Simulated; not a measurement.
# Magnetic starts on TiS2 in the CdI2 structure

Aim: find out whether TiS2 in the CdI2 structure keeps magnetic moments.

Method: LDA with U = 2.4 eV on Ti d, ortho-atomic projectors; plane waves, U on orthogonalised atomic orbitals unless named otherwise, collinear spin, no spin–orbit coupling.

**1. Set-up**

The structure is trigonal, space group P-3m1 (No. 164). Conventional cell: a = 3.373 Å, b = 3.373 Å, c = 5.374 Å, α = 90.00°, β = 90.00°, γ = 120.00°. Ti has 6 S at 2.41 Å nearest. Nearest to S lie 3 Ti at 2.41 Å. CdI2 prototype, lattice guessed from radii. Farther neighbours and most contacts between anions are not listed.

Coordinates:

```cif
data_structure
_symmetry_space_group_name_H-M 'P-3m1'
_symmetry_Int_Tables_number 164
_cell_length_a 3.3726
_cell_length_b 3.3726
_cell_length_c 5.3743
_cell_angle_alpha 90.000
_cell_angle_beta 90.000
_cell_angle_gamma 120.000
_cell_volume 52.94
loop_
_atom_site_label
_atom_site_type_symbol
_atom_site_symmetry_multiplicity
_atom_site_Wyckoff_symbol
_atom_site_fract_x
_atom_site_fract_y
_atom_site_fract_z
_atom_site_occupancy
Ti1 Ti 1 a 0.00000 0.00000 0.00000 1
S1 S 2 d 0.33333 0.66667 0.26308 1
```

This cell was built for the study (CdI2 prototype, lattice guessed from radii), not taken from an experiment; the compound need not form in this structure.

The cell was relaxed beforehand under PBEsol with U = 3 eV on Ti d, ortho-atomic projectors, D3(BJ) dispersion, from parallel moments.

**2. Probe run**

One run in the crystal's own cell, under LDA with U = 2.4 eV on Ti d, ortho-atomic projectors, shows which elements keep a moment. Transition or f elements with 0.3 μB or more enter the spin model; moments induced on other atoms do not.

Contents of input.yaml:

```yaml
crystal:
  lattice:
    - [3.372585477, 2.7872e-05, 0.0]
    - [-1.686316877, 2.920730764, 0.0]
    - [0.0, 0.0, 5.374326708]
  atoms:
    - { symbol: Ti, position: [0.0, 0.0, 0.0], spin: 1.0 }
    - { symbol: S, position: [0.333333333, 0.666666667, 0.263082935] }
    - { symbol: S, position: [0.666666667, 0.333333333, 0.736917065] }
magnetization:
  spin_polarized: true
kpoints:
  mp_grid: { grid: [9, 9, 5] }
hamiltonian:
  xc: lda
  hubbard:
    sites: [{ species: Ti, l: d, u_eff: 2.4 }]
    projectors: ortho-atomic
scf:
  occupations: { method: fermi_dirac, width: 0.05 }
output:
  eigenvalues: true
```

Started as:

```sh
dft run input.yaml --threads 4 --pin off --max-ram 8192MiB --backend cpu --events-out ev --progress --plain --runs-dir out
```

Numbers of over 12 decimals in the logs are rounded to 6 here.

The log of the run:

```text
Engine: dft, aarch64-unknown-linux-gnu
Pseudopotentials: kind: paw
Pseudopotential: Ti, paw, valence charge 12, recommended cutoff 420 eV (normal), Ti.paw
Pseudopotential: S, paw, valence charge 6, recommended cutoff 420 eV (normal), S.paw
Functional definition: SPW92
  exchange = slater_x
  correlation = pw_c
Crystal: 3 atoms, lattice volume = 52.940 Å³
Basis set: ecut = 420 eV, 1085 PW (Γ)
Bands: 17, of which v1, the nominal top of the filled ones, is band 12 counted from 1 (11 counted from 0)
Symmetry: 12 space group operations
Space group: P-3m1 (ITA 164), of the structure as read, at distance tolerance 3.8e-5 Å
Magnetic group: BNS 164.85 (UNI 1315), of the structure as read, at distance tolerance 3.8e-5 Å
k-points: 50 of 405
Non-local potential: Ti, projectors of the file, l = 0: 3, l = 1: 2, l = 2: 3, l = 3: 1
Non-local potential: S, projectors of the file, l = 0: 2, l = 1: 2, l = 2: 2
PAW form: soft (Blöchl's): semilocal exchange-correlation on the pseudo side does not see the compensation charge
PAW frozen core: Ti, regenerated for the run's functional, and the local potential with it (the file was generated under x = pbe(κ = 0.804, μ = 0.219515), c = pbe(β = 0.066725))
PAW frozen core: S, regenerated for the run's functional, and the local potential with it (the file was generated under x = pbe(κ = 0.804, μ = 0.219515), c = pbe(β = 0.066725))
PAW one-centre angular grid: Ti, 590 points (default); XC on 64 Gauss nodes
PAW one-centre angular grid: S, 110 points (default); XC on 64 Gauss nodes
Initial density: superposition of atomic densities (chi_scale 0.1, normalization cell, long waves kept (reshape's long-wave potential 0.02 eV rms))
Starting moments: Σ|m| = 1 μB on 1 of 3 sites
Initial wavefunctions: pseudopotential atomic-orbital guess
Functional: x = slater, c = lda
SCF iter   1: F=—  HF=-4191.634652 eV  |F-HF|=—  |Δ(HF+E_count)|=         —  Δρ=5.22e-2 (↑5.22e-2 ↓2.84e-2)  dr2=2.50e0  dr2_m=4.32e-1  M=0.034 μB ∫|m|=0.489 μB  β_m=0.30  ethr=3.10e-3  ⟨swp⟩=5.2  Hψ=9018  notcnv=0
preconditioner: auto → none  [insulator: Δε(μ)=0.153 eV  Ē_g=8.100 eV  σ=0.050 eV  W_gap=0.50  n_scr=10 (ndim 8)  ℏωp=20.4 eV  f_vac=0.000  D(μ)=0.32/eV (n_scr^D=0)  ε∞_Penn≈7.4]
SCF iter   2: F=—  HF=-4191.051121 eV  |F-HF|=—  |Δ(HF+E_count)|=   5.84e-1  Δρ=2.31e-2 (↑2.28e-2 ↓2.31e-2)  dr2=3.17e-1  dr2_m=1.90e-1  M=0.068 μB ∫|m|=0.513 μB  β_m=0.30  ethr=3.10e-3  ⟨swp⟩=2.8  Hψ=4049  notcnv=0  defer=28
preconditioner: auto → Kerker (q_TF=auto, 2.391 Å⁻¹)  [metal: Δε(μ)=0.053 eV  Ē_g=7.612 eV  σ=0.050 eV  W_gap=0.25  n_scr=10 (ndim 8)  ℏωp=20.4 eV  f_vac=0.000  D(μ)=0.60/eV (n_scr^D=2)]
[...]
SCF iter  14: F=—  HF=-4191.184868 eV  |F-HF|=—  |Δ(HF+E_count)|=   2.99e-7  Δρ=1.25e-5 (↑5.97e-6 ↓1.25e-5)  dr2=2.26e-7  dr2_m=9.75e-9  M=0.000 μB ∫|m|=0.000 μB  β_m=0.90  ethr=3.36e-8  ⟨swp⟩=1.6  Hψ=2070  notcnv=0  defer=25
iter 15 did not close the SCF: its close was put off for a magnetic moment that had not settled (scf_convergence_deferred on its scf_iter line)
SCF iter  15: F=-4191.184868 eV  HF=-4191.184868 eV  |F-HF|=2.19e-9  |Δ(HF+E_count)|=   5.24e-9  Δρ=1.21e-6 (↑1.21e-6 ↓1.09e-6)  dr2=2.84e-9  dr2_m=1.12e-10  M=0.000 μB ∫|m|=0.000 μB  β_m=0.95  ethr=4.17e-10  ⟨swp⟩=4.3  Hψ=5377  notcnv=0
SCF iter  16: F=-4191.184868 eV  HF=-4191.184868 eV  |F-HF|=3.64e-12  |Δ(HF+E_count)|=  1.00e-11  Δρ=1.87e-7 (↑1.77e-7 ↓1.87e-7)  dr2=4.29e-11  dr2_m=3.62e-12  M=0.000 μB ∫|m|=0.000 μB  ethr=1.18e-11  ⟨swp⟩=1.0  Hψ=4885  notcnv=0
SCF 1 converged in 16 iterations: F = -4191.184868 eV  dr2 = 4.29e-11
[...]
WARN: the starting moments were not kept: the SCF closed with an absolute magnetisation of 2.9e-6 μB, where they sum to 1 μB in size (1 site). That is at most 0.1 of that sum. Measured as dr2_m measures the in/out step, that magnetisation stands 1.8e-12 eV from none, at or under the dr2_threshold of 1.0e-7 eV: it is no larger than a step whose dr2_m would equal this threshold. The system may hold no moment; this SCF  [...]
SCF converged after 16 iterations
Magnetization: 0.0000 μB (12.0000 up, 12.0000 down)
Absolute magnetization: 0.0000 μB (∫|ρ↑−ρ↓|, with the PAW one-centre terms)
Spin contamination: 0.0000 ħ² per cell (⟨S²⟩ above its minimum at these occupations)
Per-site moments (μB) at R_I (Å): [(1.108150430377988e-6, 0.992621), (-2.2272716537620208e-7, 0.992621), (-2.2272716535914985e-7, 0.992621)]
Free energy (F): -4191.184868 eV
Harris-Foulkes:  -4191.184868 eV  (|F-HF|=3.64e-12)
Internal energy: -4191.180801 eV  (E = F + TS)
E sigma→0 (E₀):  -4191.182834 eV
Entropy (-TS):   -0.004066 eV (-1.355 meV/atom)
Fermi energy:    9.011097 eV
--- Per-component energies (eV) ---
  E_band       = -192.749035
  E_kinetic    = 487.391108
  E_local      = -1422.600629  (includes V_loc(G=0)·N_el)
  E_nonlocal   = 68.193561
  E_hartree    = 576.143352
  E_xc         = -290.884748
  E_vxc        = -299.291811  (∫ρ·V_xc dr)
  E_hubbard    = 2.230852  (on-site DFT+U / exact-exchange correction)
  E_vhub       = 1.236290  (the Hubbard potential's part of the band-sum identity)
  E_paw        = -2134.921551  (= ΣΔE_a)
  E_vpaw       = -179.964293  (= ΣTr[D̂ρ^β])
  E_aug_tail   = 0.000117  (compensation charges beyond the density's cutoff)
  E_ewald      = -1477.365209
  E_core_change = 0.632345  (= ΣΔE_core)
  E_smearing   = -0.004066  (= −TS)
  E_closure    = 0.000000  (closes the sum)
  Σ components = -4191.184868   (vs F -4191.184868, Δ=0.00e0)
--- Band table (eV; the first three rows and the last of 100) ---
  k-point 0 ↑: bands = [... 8 lower, 5.9336, 8.9753, 8.9753, 9.2530, 9.5303, 9.5303, 9.9492, 12.1640, ... 1 higher]
  k-point 1 ↑: bands = [... 8 lower, 5.9611, 8.1987, 8.8519, 8.8519, 9.5235, 9.5235, 10.3838, 12.3489, ... 1 higher]
  k-point 2 ↑: bands = [... 8 lower, 6.0081, 6.5829, 8.6715, 8.6715, 9.5049, 9.5049, 10.6062, 12.6502, ... 1 higher]
  k-point 49 ↓: bands = [... 8 lower, 4.7791, 5.5867, 6.5947, 6.5947, 10.2954, 10.4967, 10.4967, 12.5166, ... 1 higher]
Occupation matrices written to <dir>
```

Run time: 1.8 s. Hardware: 4 threads of Arm Neoverse V2, shared host; peak memory 0.38 GiB.

In the SCF lines HF is the Harris–Foulkes energy and dr2 the Hartree energy of the density residual, in eV; the loop may stop once dr2 is under the threshold and the program's other checks hold. Hψ counts applications of the Hamiltonian.

No atom keeps a moment above 0.05 μB.

The run ends non-magnetic; no element reaches 0.3 μB.

**3. Parallel start**

The parallel start is run again with a narrower occupation width, which is kinder to small moments.

Edit input.yaml of step 2 so:

```diff
@@ -19,3 +19,3 @@
 scf:
-  occupations: { method: fermi_dirac, width: 0.05 }
+  occupations: { method: fermi_dirac, width: 0.04 }
 output:
```

The log of the run:

```text
[...]
Crystal: 3 atoms, lattice volume = 52.940 Å³
Basis set: ecut = 420 eV, 1085 PW (Γ)
Bands: 17, of which v1, the nominal top of the filled ones, is band 12 counted from 1 (11 counted from 0)
[... 1 set-up line left out ...]
[...]
k-points: 50 of 405
[...]
Starting moments: Σ|m| = 1 μB on 1 of 3 sites
[...]
SCF iter   1: F=—  HF=-4191.634155 eV  |F-HF|=—  |Δ(HF+E_count)|=         —  Δρ=5.22e-2 (↑5.22e-2 ↓2.84e-2)  dr2=2.50e0  dr2_m=4.32e-1  M=0.033 μB ∫|m|=0.489 μB  β_m=0.30  ethr=3.10e-3  ⟨swp⟩=5.3  Hψ=9055  notcnv=0
[...]
SCF iter  17: F=-4191.184132 eV  HF=-4191.184132 eV  |F-HF|=2.73e-12  |Δ(HF+E_count)|=  3.52e-10  Δρ=1.03e-7 (↑1.00e-7 ↓1.03e-7)  dr2=2.17e-11  dr2_m=8.70e-13  M=0.000 μB ∫|m|=0.000 μB  ethr=1.20e-11  ⟨swp⟩=1.0  Hψ=4681  notcnv=0
SCF 1 converged in 17 iterations: F = -4191.184132 eV  dr2 = 2.17e-11
[...]
SCF converged after 17 iterations
Magnetization: 0.0000 μB (12.0000 up, 12.0000 down)
Absolute magnetization: 0.0000 μB (∫|ρ↑−ρ↓|, with the PAW one-centre terms)
[...]
Per-site moments (μB) at R_I (Å): [(6.111568522552618e-7, 0.992621), (-1.4959042672420546e-7, 0.992621), (-1.495904266828049e-7, 0.992621)]
Free energy (F): -4191.184132 eV
[...]
Internal energy: -4191.181512 eV  (E = F + TS)
E sigma→0 (E₀):  -4191.182822 eV
Entropy (-TS):   -0.002621 eV (-0.874 meV/atom)
Fermi energy:    9.018502 eV
[...]
--- Band table (eV; the first three rows and the last of 100) ---
  k-point 0 ↑: bands = [... 8 lower, 5.9335, 8.9755, 8.9755, 9.2529, 9.5300, 9.5300, 9.9489, 12.1638, ... 1 higher]
  k-point 1 ↑: bands = [... 8 lower, 5.9611, 8.1986, 8.8522, 8.8522, 9.5232, 9.5232, 10.3835, 12.3487, ... 1 higher]
  k-point 2 ↑: bands = [... 8 lower, 6.0081, 6.5829, 8.6717, 8.6717, 9.5046, 9.5046, 10.6059, 12.6500, ... 1 higher]
  k-point 49 ↓: bands = [... 8 lower, 4.7792, 5.5869, 6.5945, 6.5945, 10.2951, 10.4964, 10.4964, 12.5163, ... 1 higher]
Occupation matrices written to <dir>
```

The job ended after 1.9 s (4 threads; peak memory 0.38 GiB; 6.5 s of CPU time).

No atom keeps a moment above 0.05 μB.

The run ends non-magnetic.

**4. Compensated q=(0,1/2,0) +− start**

Some crystals lose a parallel moment but keep an opposed one, so this pattern is tried.

input.yaml, the sections that differ from step 3:

```yaml
crystal:
  lattice:
    - [3.372585477, 2.7872e-05, 0.0]
    - [-3.372633754, 5.841461528, 0.0]
    - [0.0, 0.0, 5.374326708]
  atoms:
    - { symbol: Ti, position: [0.0, 0.0, 0.0], spin: 1.0 }
    - { symbol: Ti, position: [0.0, 0.5, 0.0], spin: -1.0 }
    - { symbol: S, position: [0.333333333, 0.3333333335, 0.263082935] }
    - { symbol: S, position: [0.333333333, 0.8333333335, 0.263082935] }
    - { symbol: S, position: [0.666666667, 0.1666666665, 0.736917065] }
    - { symbol: S, position: [0.666666667, 0.6666666665, 0.736917065] }
kpoints:
  mp_grid: { grid: [10, 5, 5] }
output:
  eigenvalues: true
  write_density: true
  write_potential: true
  elf: true
  volumetric_format: npy
# magnetization, hamiltonian, scf: as in step 3
```

The log of the run:

```text
[...]
Crystal: 6 atoms, lattice volume = 105.879 Å³
Basis set: ecut = 420 eV, 2113 PW (Γ)
Bands: 31, of which v1, the nominal top of the filled ones, is band 24 counted from 1 (23 counted from 0)
Symmetry: 4 space group operations
[...]
k-points: 78 of 250
[...]
Starting moments: Σ|m| = 2 μB on 2 of 6 sites
[...]
k-point 0 ↑: bands = [... 20 lower, 7.0279, 8.9751, 8.9751, 9.2091, 9.2531, 9.5298, 9.5298, 9.9498, ... 3 higher]
  k-point 1 ↑: bands = [... 20 lower, 7.2610, 8.1989, 8.8518, 8.8518, 9.1695, 9.5230, 9.5230, 10.3843, ... 3 higher]
  k-point 2 ↑: bands = [... 20 lower, 7.5820, 7.6416, 8.6713, 8.6713, 8.9967, 9.5044, 9.5044, 10.5914, ... 3 higher]
  k-point 77 ↓: bands = [... 20 lower, 6.2342, 6.2342, 6.7533, 6.7533, 10.1175, 10.1175, 10.4649, 10.4649, ... 3 higher]
Occupation matrices written to <dir>
[key lines of the parts left out:]
SCF converged after 16 iterations
Magnetization: 0.0000 μB (24.0000 up, 24.0000 down)
Free energy (F): -8382.371348 eV
Fermi energy:    9.013220 eV
```

It took 14 s on 4 threads; peak memory 0.89 GiB; 53 s of CPU time.

No atom keeps a moment above 0.05 μB.

The run ends non-magnetic.

**5. Compensated q=(0,0,1/2) +− start**

Some crystals lose a parallel moment but keep an opposed one, so this pattern is tried.

This run holds the same structure in another cell (b 6.745 → 3.373 Å, c 5.374 → 10.749 Å).

input.yaml, the sections that differ from step 4:

```yaml
crystal:
  lattice:
    - [3.372585477, 2.7872e-05, 0.0]
    - [-1.686316877, 2.920730764, 0.0]
    - [0.0, 0.0, 10.748653416]
  atoms:
    - { symbol: Ti, position: [0.0, 0.0, 0.0], spin: 1.0 }
    - { symbol: Ti, position: [0.0, 0.0, 0.5], spin: -1.0 }
    - { symbol: S, position: [0.333333333, 0.666666667, 0.1315414675] }
    - { symbol: S, position: [0.333333333, 0.666666667, 0.6315414675] }
    - { symbol: S, position: [0.666666667, 0.333333333, 0.3684585325] }
    - { symbol: S, position: [0.666666667, 0.333333333, 0.8684585325] }
kpoints:
  mp_grid: { grid: [9, 9, 3] }
output:
  eigenvalues: true
# magnetization, hamiltonian, scf: as in step 4
```

The log of the run:

```text
[...]
Crystal: 6 atoms, lattice volume = 105.879 Å³
Basis set: ecut = 420 eV, 2123 PW (Γ)
Bands: 31, of which v1, the nominal top of the filled ones, is band 24 counted from 1 (23 counted from 0)
[... 1 set-up line left out ...]
[...]
k-points: 31 of 243
[...]
Starting moments: Σ|m| = 2 μB on 2 of 6 sites
[...]
k-point 0 ↑: bands = [... 20 lower, 8.6429, 8.9759, 8.9759, 9.2544, 9.4997, 9.4997, 9.5287, 9.5287, ... 3 higher]
  k-point 1 ↑: bands = [... 20 lower, 8.7203, 8.7203, 8.8855, 8.8855, 9.5091, 9.5091, 9.5243, 9.5243, ... 3 higher]
  k-point 2 ↑: bands = [... 20 lower, 7.8642, 8.1888, 8.3869, 9.0678, 9.6507, 9.6661, 9.9849, 10.0405, ... 3 higher]
  k-point 30 ↓: bands = [... 20 lower, 6.2260, 6.3286, 6.5137, 6.5137, 10.2727, 10.2890, 10.5429, 10.5429, ... 3 higher]
Occupation matrices written to <dir>
[key lines of the parts left out:]
SCF converged after 16 iterations
Magnetization: 0.0000 μB (24.0000 up, 24.0000 down)
Free energy (F): -8382.367363 eV
Fermi energy:    9.005768 eV
```

Wall time 5.2 s (4 threads); peak memory 0.59 GiB; 20 s of CPU time.

No atom keeps a moment above 0.05 μB.

The run ends non-magnetic.

**6. Results**

| Item | Value |
| --- | --- |
| start “parallel +” | non-magnetic |
| start “compensated q=(0,1/2,0) +−” | non-magnetic |
| start “compensated q=(0,0,1/2) +−” | non-magnetic |

In words: TiS2 in the CdI2 structure keeps no moment at this level from any start that finished. The cell was built from a prototype and relaxed; a distortion that needs a larger cell, or another structure that the compound may prefer, is not captured.

[Logs and program files are shortened in this print: banners, set-up blocks, solver, clock and traceback lines can be left out without a mark of their own.]

[Logs are printed without paths, hosts, clocks, repeated set-up lines and the standing remarks that a program may print on its own settings, such as how far it seeks lower states.]

[Hosts, paths, dates, database ids (printed as entryN), source tags and the programs' standing remarks are cut or masked in the printed files.]

[Where a cell is said to come from a database of computed structures, the database is the Materials Project.]
